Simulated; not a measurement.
# The valence band of Ge2Sb2Te5 as photoemission sees it

Aim: the valence spectrum of Ge2Sb2Te5 from He I to hard X-rays, and which orbitals make each feature.

Program: an electronic-structure code. Level of theory: DFT, PBE, plane-wave PAW, default files, scalar-relativistic, in the first sound run; inputs show where later runs differ. Results are calculated unless marked as measured.

Report form: the programs' logs are mostly left out.

### Step 1. The starting structure

It takes space group P-3m1 (No. 164, trigonal). Conventional cell: a = 4.294 Å, b = 4.294 Å, c = 17.101 Å, α = 90.00°, β = 90.00°, γ = 120.00°. Te has 3 Sb at 3.01 Å nearest. Nearest to Te lie 3 Ge at 3.00 Å and 3 Sb at 3.20 Å. Nearest to Te lie 6 Ge at 3.04 Å. Sb has 6 Te at 3.01 to 3.20 Å nearest. Nearest to Ge lie 6 Te at 3.00 to 3.04 Å. Farther neighbours and most contacts between anions are not listed.

Coordinates:

```cif
data_structure
_symmetry_space_group_name_H-M 'P-3m1'
_symmetry_Int_Tables_number 164
_cell_length_a 4.2941
_cell_length_b 4.2941
_cell_length_c 17.1013
_cell_angle_alpha 90.000
_cell_angle_beta 90.000
_cell_angle_gamma 120.000
_cell_volume 273.09
loop_
_atom_site_label
_atom_site_type_symbol
_atom_site_symmetry_multiplicity
_atom_site_Wyckoff_symbol
_atom_site_fract_x
_atom_site_fract_y
_atom_site_fract_z
_atom_site_occupancy
Te1 Te 2 d 0.66667 0.33333 0.41989 1
Te2 Te 2 d 0.33333 0.66667 0.20154 1
Te3 Te 1 a 0.00000 0.00000 0.00000 1
Sb1 Sb 2 c 0.00000 0.00000 0.32007 1
Ge1 Ge 2 d 0.66667 0.33333 0.10290 1
```

### Step 2. Self-consistent run, DOS and bands

First the ground state, then the DOS by atom and shell, which the cross sections turn into spectra. The DOS is taken on a denser mesh than the density.

Contents of input.yaml:

```yaml
crystal:
  lattice:
    - [4.2940644248, 0.0, 0.0]
    - [-2.1470322124, 3.7187688774, 0.0]
    - [0.0, 0.0, 17.101346]
  atoms:
    - { symbol: Te, position: [0.6666666667, 0.3333333333, 0.419892] }
    - { symbol: Te, position: [0.3333333333, 0.6666666667, 0.580108] }
    - { symbol: Te, position: [0.3333333333, 0.6666666667, 0.201542] }
    - { symbol: Te, position: [0.6666666667, 0.3333333333, 0.798458] }
    - { symbol: Te, position: [0.0, 0.0, 0.0] }
    - { symbol: Sb, position: [0.0, 0.0, 0.320068] }
    - { symbol: Sb, position: [0.0, 0.0, 0.679932] }
    - { symbol: Ge, position: [0.6666666667, 0.3333333333, 0.102895] }
    - { symbol: Ge, position: [0.3333333333, 0.6666666667, 0.897105] }
kpoints:
  mp_grid: { grid: [6, 6, 2] }
  band_path:
    path:
      - [[0.0, 0.0, 0.0], [0.5, 0.0, 0.0], [0.333333, 0.333333, 0.0], [0.0, 0.0, 0.0], [0.0, 0.0, 0.5], [0.5, 0.0, 0.5], [0.333333, 0.333333, 0.5], [0.0, 0.0, 0.5]]
      - [[0.5, 0.0, 0.5], [0.5, 0.0, 0.0]]
      - [[0.333333, 0.333333, 0.5], [0.333333, 0.333333, 0.0]]
    npoints: 10
scf:
  occupations: { method: fermi_dirac, width: 0.02 }
  n_extra_bands: 22
hamiltonian:
  xc: pbe
  pseudopotentials: { kind: paw }
output:
  forces: true
  stress: true
  dos:
    projected: true
    de: 0.05
    e_range: [-30, 12]
    nscf_kmesh: { grid: [12, 12, 4] }
  fatbands: true
  write_density: true
  write_potential: true
  elf: true
  volumetric_format: npy
```

On the command line:

```sh
$ dft run input.yaml --threads 4 --pin off --max-ram 8192MiB --backend cpu --events-out ev --progress --plain --runs-dir out
```

Wall time 60 s (4 threads of Arm Neoverse V2, shared host); peak memory 1.6 GiB.

This step gave:

- free energy: -56459.6755 eV
- Fermi energy: 9.323 eV
- symmetry operations: 12
- pressure: 0.3141 GPa
- gap on the k-mesh: 0.2770 eV
- zero of energy: valence-band maximum
- share of occupied states in no projected shell: 0.0036 of the occupied states in the window
- gap on the path: 0.256 eV
- least direct gap on the path: 0.277 eV
- valence top on path: 0 eV

Electronic bands along the path, in eV, zero at the valence-band maximum; v1 is the highest filled band, c1 the lowest empty one:

```
    point     v4     v3     v2     v1    c1    c2    c3    c4
        Γ  -1.26  -1.14  -0.83   0.00  0.28  0.28  0.32  0.92
  halfway  -1.55  -1.18  -0.68  -0.51  0.71  0.80  0.97  1.58
        M  -1.62  -1.53  -1.30  -0.82  0.46  0.96  1.03  1.27
  halfway  -1.70  -1.41  -1.09  -0.80  0.56  0.99  1.16  1.78
        K  -2.33  -0.77  -0.77  -0.67  0.70  0.70  0.94  2.67
  halfway  -1.53  -1.00  -0.61  -0.47  0.57  0.85  0.88  1.55
        Γ  -1.26  -1.14  -0.83   0.00  0.28  0.28  0.32  0.92
  halfway  -1.30  -1.26  -0.76  -0.08  0.35  0.35  0.44  0.78
        A  -1.35  -1.35  -0.70  -0.14  0.50  0.50  0.57  0.57
  halfway  -1.36  -1.17  -1.07  -0.43  0.77  0.88  1.25  1.33
        L  -2.08  -1.81  -1.29  -0.56  0.35  0.56  1.56  1.60
  halfway  -2.18  -1.57  -0.75  -0.75  0.65  0.90  1.61  1.63
        H  -1.72  -1.35  -1.35  -1.27  1.54  1.54  1.71  1.71
  halfway  -1.50  -1.10  -0.93  -0.77  0.99  1.02  1.36  1.41
        A  -1.35  -1.35  -0.70  -0.14  0.50  0.50  0.57  0.57
jump to L  -2.08  -1.81  -1.29  -0.56  0.35  0.56  1.56  1.60
  halfway  -1.92  -1.41  -1.40  -0.76  0.59  0.73  0.89  1.52
        M  -1.62  -1.53  -1.30  -0.82  0.46  0.96  1.03  1.27
jump to H  -1.72  -1.35  -1.35  -1.27  1.54  1.54  1.71  1.71
  halfway  -2.06  -1.04  -1.04  -0.92  1.01  1.01  1.23  2.27
        K  -2.33  -0.77  -0.77  -0.67  0.70  0.70  0.94  2.67
```

Of the projections kept (Te s, Te p, Sb s, Sb p, Ge s, Ge p, not projected), the largest for each band there; the rest of the weight can lie on other orbitals:

```csv
point,v4,v3,v2,v1,c1,c2,c3,c4
Γ,Te p 0.98,Te p 0.51,Te p 0.46,Te p 0.73,Sb p 0.40,Sb p 0.40,Ge p 0.41,Sb p 0.47
M,Te p 0.86,Te p 0.96,Te p 0.53,Te p 0.67,Sb p 0.37,Te p 0.31,Ge p 0.47,Sb p 0.50
K,Te p 0.60,Te p 0.85,Te p 0.85,Te p 0.84,Sb p 0.38,Sb p 0.38,Sb p 0.35,Te p 0.48
Γ,Te p 0.98,Te p 0.51,Te p 0.46,Te p 0.73,Sb p 0.40,Sb p 0.40,Ge p 0.41,Sb p 0.47
A,Te p 0.96,Te p 0.96,Te p 0.46,Te p 0.54,Ge p 0.50,Ge p 0.50,Sb p 0.56,Sb p 0.56
L,Te p 0.52,Te p 0.78,Te p 0.98,Te p 0.74,Sb p 0.36,Ge p 0.38,Ge p 0.38,Te p 0.36
```

The DOS has structure finer than the step of the table below, so its rows give means over 2 eV, whole bins alone (the curve runs from -29.8 to 6.35 eV). Peaks (eV: height): total -29.7: 200, -24.9: 200; Te 5p -3.4: 4.96, -1.8: 5.24, -1.3: 5.00, -0.7: 6.90; Te 5s -11.2: 8.31, -10.9: 7.80; Sb 5p -11.2: 0.640, -4.9: 1.42, -3.4: 2.04, 0.9: 3.56; Ge 4p -2.8: 1.26, 0.9: 3.34, 3.3: 1.82, 4.6: 1.93.

The DOS by E, zero at the valence-band maximum; means over each step; 7 of 9 lines; values in states/eV/cell:

| E (eV) | total | Te 5p | Te 5s | Sb 5p | Ge 4p | Sb 5s | Ge 4s |
| --- | --- | --- | --- | --- | --- | --- | --- |
| -28 | 0 | 0 | 0 | 0 | 0 | 0 | 0 |
| -26 | 2.43 | 3.7e-4 | 1.3e-4 | 4.4e-6 | 1.6e-5 | 0 | 0 |
| -24 | 7.57 | 0.00116 | 4.0e-4 | 1.4e-5 | 5.0e-5 | 0 | 0 |
| -22 | 0 | 0 | 0 | 0 | 0 | 0 | 0 |
| -20 | 0 | 0 | 0 | 0 | 0 | 0 | 0 |
| -18 | 0 | 0 | 0 | 0 | 0 | 0 | 0 |
| -16 | 0 | 0 | 0 | 0 | 0 | 0 | 0 |
| -14 | 0.0498 | 0.00120 | 0.0308 | 9.6e-4 | 7.5e-4 | 0.0135 | 0.00263 |
| -12 | 4.31 | 0.140 | 3.09 | 0.264 | 0.233 | 0.386 | 0.192 |
| -10 | 1.79 | 0.188 | 0.718 | 0.0288 | 0.0535 | 0.743 | 0.0509 |
| -8 | 2.62 | 0.475 | 0.435 | 0.0283 | 0.0238 | 0.483 | 1.17 |
| -6 | 0.902 | 0.404 | 0.0721 | 0.188 | 0.0978 | 0.0151 | 0.123 |
| -4 | 5.82 | 3.37 | 0.114 | 1.44 | 0.754 | 0.0443 | 0.0668 |
| -2 | 6.66 | 4.50 | 0.142 | 0.746 | 0.919 | 0.145 | 0.133 |
| 0 | 3.92 | 1.85 | 0.138 | 0.822 | 0.713 | 0.116 | 0.168 |
| 2 | 5.71 | 2.04 | 0.173 | 1.70 | 1.26 | 0.0351 | 0.0625 |
| 4 | 6.23 | 1.49 | 0.0541 | 0.571 | 1.44 | 0.00814 | 0.0221 |

Simulated valence spectra by photon energy, shown to 13 eV, since a deeper line would dwarf them at some energies; the 100 % can be that line's tail at the edge; this run's widths, added to any smearing of the DOS itself: Gaussian 0.2 eV, Lorentzian 0.1 eV plus 0.05 an eV of depth. Table of intensity by binding energy, zero at the valence-band maximum; values in % of the maximum within 13 eV:

```csv
binding energy (eV),21.2 eV,150 eV,1486.7 eV,8047.8 eV,9251.7 eV
-1,1.46,2.62,2.26,1.08,1.01
0,5.29,4.75,6.21,3.48,3.25
1,85.1,42.6,84.2,50.1,46.6
2,94.4,43.0,87.9,49.0,45.2
3,96.6,42.6,89.2,49.0,45.1
4,82.3,35.8,75.8,41.5,38.1
5,44.9,21.5,42.5,23.2,21.4
6,5.83,12.0,12.3,8.59,8.28
7,4.66,22.4,20.9,16.8,16.5
8,9.55,51.2,49.1,40.3,39.3
9,9.10,52.0,52.6,49.0,48.5
10,2.82,26.2,24.2,22.3,22.2
11,4.32,87.7,87.0,87.1,87.1
12,-,64.3,62.5,60.9,60.8
```

Maxima picked by a test of local sharpness, so broad peaks and shoulders can be missing; peaks within 0.45 eV of a curve's cut are left out. Valence peaks, by row:

```
photon energy (eV)  binding energy (eV)  height (% of the maximum within 13 eV)  main shell  its share (%)
              21.2                8.323                                   10.78       Te 5p          91.23
              21.2                3.523                                   98.79       Te 5p          71.26
              21.2                2.773                                     100       Te 5p          74.88
              21.2                1.923                                   96.17       Te 5p           81.6
              21.2                1.323                                   85.47       Te 5p           89.4
              21.2               0.7735                                   92.81       Te 5p          92.41
               150                24.97                                    2508       Ge 3d          99.97
               150                11.27                                     100       Te 5s          80.57
               150                8.924                                   52.24       Sb 5s          42.65
               150                8.323                                   55.96       Ge 4s          51.17
               150                3.523                                   42.42       Te 5p          47.88
               150                2.724                                   44.41       Te 5p          48.72
               150                1.923                                   43.92       Te 5p          51.55
               150               0.7735                                    50.5       Te 5p          48.99
              1487                24.97                                   321.7       Ge 3d          94.39
              1487                11.27                                     100       Te 5s          81.71
              1487                8.973                                   52.73       Sb 5s          43.78
              1487                8.373                                    54.6       Ge 4s          42.57
              1487                3.523                                   90.65       Te 5p          63.51
              1487                2.773                                    92.4       Te 5p          66.28
              1487                1.923                                   89.72       Te 5p          71.53
              1487               0.7735                                   95.57       Te 5p          73.39
              8048                24.97                                   11.23       Ge 3d          81.88
              8048                11.27                                     100       Te 5s           88.3
              8048                9.024                                   49.06       Sb 5s          51.86
              8048                8.424                                   46.27       Ge 4s          37.91
              8048                3.523                                   49.67       Te 5p          64.13
              8048                2.773                                    50.8       Te 5p           66.7
              8048                1.873                                   50.23       Te 5p          71.03
              8048               0.7735                                   58.15       Te 5p          66.73
              9252                24.97                                   8.326       Ge 3d           80.4
              9252                11.22                                     100       Te 5s          89.15
              9252                9.024                                   48.66       Sb 5s          52.48
              9252                3.523                                   45.63       Te 5p          63.57
              9252                2.773                                   46.75       Te 5p             66
              9252                1.873                                   46.37       Te 5p          70.07
              9252               0.7735                                   54.17       Te 5p          65.23
```

The intensity has structure finer than the step of the table below, so its rows give means over 2 eV, whole bins alone (the curve runs from -29.8 to 1.45 eV). Peaks (eV: height): Ge K-beta valence -2.7: 100.0; Ge K-beta valence, E along x -2.7: 99.3; Ge K-beta valence, E along y -2.7: 99.3; Ge K-beta valence, E along z -2.7: 101; Ge L3-N1 -8.0: 100.0, -0.7: 28.5.

Shapes are the site's partial DOS without matrix elements, which overweights lines from ligand s bands. Intensity against emission energy less the core level's binding energy, zero at the valence-band maximum; means over each step; values in % of the unpolarised maximum:

```
emission energy less the core level's binding energy (eV)  Ge K-beta valence  Ge K-beta valence, E along x  Ge K-beta valence, E along y  Ge K-beta valence, E along z  Ge L3-N1
                                                      -28              0.426                         0.426                         0.426                         0.425     0.189
                                                      -26              0.518                         0.519                         0.519                         0.516     0.235
                                                      -24              0.645                         0.646                         0.646                         0.641     0.301
                                                      -22              0.828                         0.830                         0.830                         0.823     0.400
                                                      -20               1.12                          1.12                          1.12                          1.11     0.560
                                                      -18               1.64                          1.64                          1.64                          1.62     0.854
                                                      -16               2.77                          2.78                          2.78                          2.74      1.53
                                                      -14               6.46                          6.51                          6.51                          6.36      4.38
                                                      -12               17.7                          18.0                          18.0                          17.2      15.5
                                                      -10               15.4                          15.4                          15.4                          15.4      23.0
                                                       -8               13.2                          13.2                          13.2                          13.2      79.9
                                                       -6               30.6                          30.8                          30.8                          30.1      25.1
                                                       -4               79.3                          79.2                          79.2                          79.6      11.0
                                                       -2               86.0                          85.5                          85.5                          87.1      16.2
                                                        0               30.1                          30.0                          30.0                          30.2      13.4
```

Electrostatic potential energy in the ac plane at fractional y = 0.000, with atoms of Te and Sb within 0.2 Å of it. With pseudopotentials it is smooth inside the atoms' cores, unlike the true potential.

Ten even steps from '_' (-18 eV) to '@' (13 eV), each cell a mean:
```
%%##==++%%@@@@@@@@@@##==++##
****##%%@@@@%%%%@@@@@@%%##**
@@@@@@@@@@%%%%%%%%@@@@@@@@@@
@@@@@@@@@@%%%%%%%%@@@@@@@@@@
@@@@@@@@@@%%%%##%%%%@@@@@@@@
%%%%%%@@@@%%%%%%%%@@@@@@%%%%
....==**%%@@@@@@@@@@%%++--..
______--##@@@@@@@@%%**::____
__..--**%%@@@@@@@@%%##++::..
##%%%%%%%%%%%%##%%%%%%%%%%##
@@@@@@@@@@%%%%%%%%%%@@@@@@@@
@@@@@@@@@@@@@@@@@@@@@@@@@@@@
@@@@@@@@@@@@@@@@@@@@@@@@@@@@
@@@@@@@@@@%%%%##%%%%@@@@@@@@
++**##%%%%%%%%%%%%%%%%%%##**
____..++%%@@@@@@@@%%##--____
______==##@@@@@@@@%%**::____
--==++##%%@@@@@@@@@@%%##++--
@@@@@@@@@@%%%%%%%%%%@@@@@@@@
@@@@@@@@@@%%%%%%%%%%@@@@@@@@
@@@@@@@@@@%%%%%%%%@@@@@@@@@@
@@@@@@@@@@%%%%%%%%@@@@@@@@@@
++++**%%@@@@@@@@@@@@%%##++++
@@@@====%%@@@@@@@@@@**--##@@
```
Columns run along a (4.3 Å; values clipped at the 3rd and 97th percentile), rows up along c (17.1 Å). Atoms in or near the plane, at fractional coordinates: Te at (0.00, 0.00), Sb at (0.00, 0.32), Sb at (0.00, 0.68).

Valence density in the ac plane at fractional y = 0.000, with atoms of Te and Sb within 0.2 Å of it. It is the smooth field of the valence electrons, not physical close to the nuclei.

Values in e/Å³, 24 rows by 14 columns, each cell a mean:
```
 8  5  1  1  0  0  0  0  0  0  0  1  2  6
 0  0  0  0  0  0  0  0  0  0  0  0  0  0
 0  0  0  0  0  0  0  0  0  0  0  0  0  0
 0  0  0  0  0  0  0  0  0  0  0  0  0  0
 0  0  0  0  0  0  0  0  0  0  0  0  0  0
 0  0  0  0  0  0  0  0  0  0  0  0  0  0
 2  2  1  0  0  0  0  0  0  0  0  0  1  2
17  9  2  1  0  0  0  0  0  0  0  1  4 12
 3  2  1  0  0  0  0  0  0  0  0  0  1  3
 0  0  0  0  0  0  0  0  0  0  0  0  0  0
 0  0  0  0  0  0  0  0  0  0  0  0  0  0
 0  0  0  0  0  0  0  0  0  0  0  0  0  0
 0  0  0  0  0  0  0  0  0  0  0  0  0  0
 0  0  0  0  0  0  0  0  0  0  0  0  0  0
 0  0  0  0  0  0  0  0  0  0  0  0  0  0
 8  4  1  0  0  0  0  0  0  0  0  1  2  5
14  8  2  1  0  0  0  0  0  0  0  1  3 10
 1  1  0  0  0  0  0  0  0  0  0  0  0  1
 0  0  0  0  0  0  0  0  0  0  0  0  0  0
 0  0  0  0  0  0  0  0  0  0  0  0  0  0
 0  0  0  0  0  0  0  0  0  0  0  0  0  0
 0  0  0  0  0  0  0  0  0  0  0  0  0  0
 1  1  0  0  0  0  0  0  0  0  0  0  1  1
12  7  2  1  0  0  0  0  0  0  0  1  4  9
```
Columns run along a (4.3 Å), rows up along c (17.1 Å). Atoms in or near the plane, at fractional coordinates: Te at (0.00, 0.00), Sb at (0.00, 0.32), Sb at (0.00, 0.68).

ELF in the ac plane at fractional y = 0.000, with atoms of Te and Sb within 0.2 Å of it. It is the smooth field of the valence electrons, not physical close to the nuclei.

Ten even steps from '0' (0.00) to '9' (0.64), each cell a mean:
```
23689521379853
88875444445788
32223466542222
00124688763100
00147999986310
54445899875444
45665333345654
00356321246520
33566666666543
44457999987544
01247999986310
00012344332100
00023566543100
11247999996321
44567899887554
12466544456532
01466311246520
56665455545666
33346899985333
00136999985210
00023677653100
54333456543345
78886433357888
12589521379741
```
Columns run along a (4.3 Å), rows up along c (17.1 Å). Atoms in or near the plane, at fractional coordinates: Te at (0.00, 0.00), Sb at (0.00, 0.32), Sb at (0.00, 0.68).

The spectra weight each projected shell by its atomic cross section (Dirac–Hartree–Slater) and angular factor, for linear light with the analyser at 0° from the polarisation. Broadening, on top of any smearing of the DOS itself: a Gaussian of 0.2 eV and a Lorentzian of 0.1 eV plus 0.05 times the binding energy (full widths), Fermi edge at 300 K. Curves are cut 10 eV under the photon energy, above any shell that the free atom's threshold puts out of reach, or at the lower edge of the window: 11.2 eV at 21.2 eV, 29.9 eV at 150 eV, 29.9 eV at 1486.7 eV, 29.9 eV at 8047.8 eV and 29.9 eV at 9251.7 eV. Dipole terms alone, which is rough above 3 keV; no background, satellites or final-state effects.

How the area divides among the shells (%):

```
shell  21.2 eV  150 eV  1486.7 eV  8047.8 eV  9251.7 eV
Te 5s      0.2     3.3        8.5       31.7       34.2
Te 5p     78.2     1.8       13.0       24.9       24.4
Sb 5s      0.0     1.2        3.1       11.4       12.3
Sb 5p     13.7     0.4        2.8        5.1        5.0
Sb 4d      0.0     0.5       40.3       14.4       12.1
Ge 4s      0.0     1.4        3.1        8.6        8.9
Ge 4p      7.9     0.5        1.5        1.0        0.9
Ge 3d      0.0    90.8       27.8        2.9        2.3
```

### Step 3. With spin–orbit coupling

This step: DFT, PBE, plane-wave PAW, default files, with spin-orbit coupling.

Spin–orbit coupling splits and shifts levels of heavy atoms, so the bands are solved again with spinors.

input.yaml: that of step 2 with these lines changed.

```diff
@@ -25,6 +25,6 @@
   occupations: { method: fermi_dirac, width: 0.02 }
-  n_extra_bands: 22
+  n_extra_bands: 44
 hamiltonian:
   xc: pbe
-  pseudopotentials: { kind: paw }
+  pseudopotentials: { kind: paw_fr }
 output:
@@ -37,6 +37,6 @@
     nscf_kmesh: { grid: [12, 12, 4] }
+    method: { smearing: { sigma: 0.08, scheme: gaussian } }
   fatbands: true
-  write_density: true
-  write_potential: true
-  elf: true
-  volumetric_format: npy
+magnetization:
+  noncollinear: true
+  spin_orbit: true
```

It took 17 min on 4 threads; peak memory 5.6 GiB.

The run was cut off at the time limit after its SCF cycle had converged; no result of it is taken.

[end of part 1 of 3]

[Logs are printed without paths, hosts, clocks, repeated set-up lines and the standing remarks that a program may print on its own settings, such as how far it seeks lower states.]

[Hosts, paths, dates, database ids (printed as entryN), source tags and the programs' standing remarks are cut or masked in the printed files.]

[Maps of the electrostatic potential energy from the program leave out the sawtooth potential of an applied field or a dipole correction, so their vacuum need not be flat; work functions include it.]

[Peak lists hold at most the 14 tallest peaks of each spectrum; further lines can be left out.]
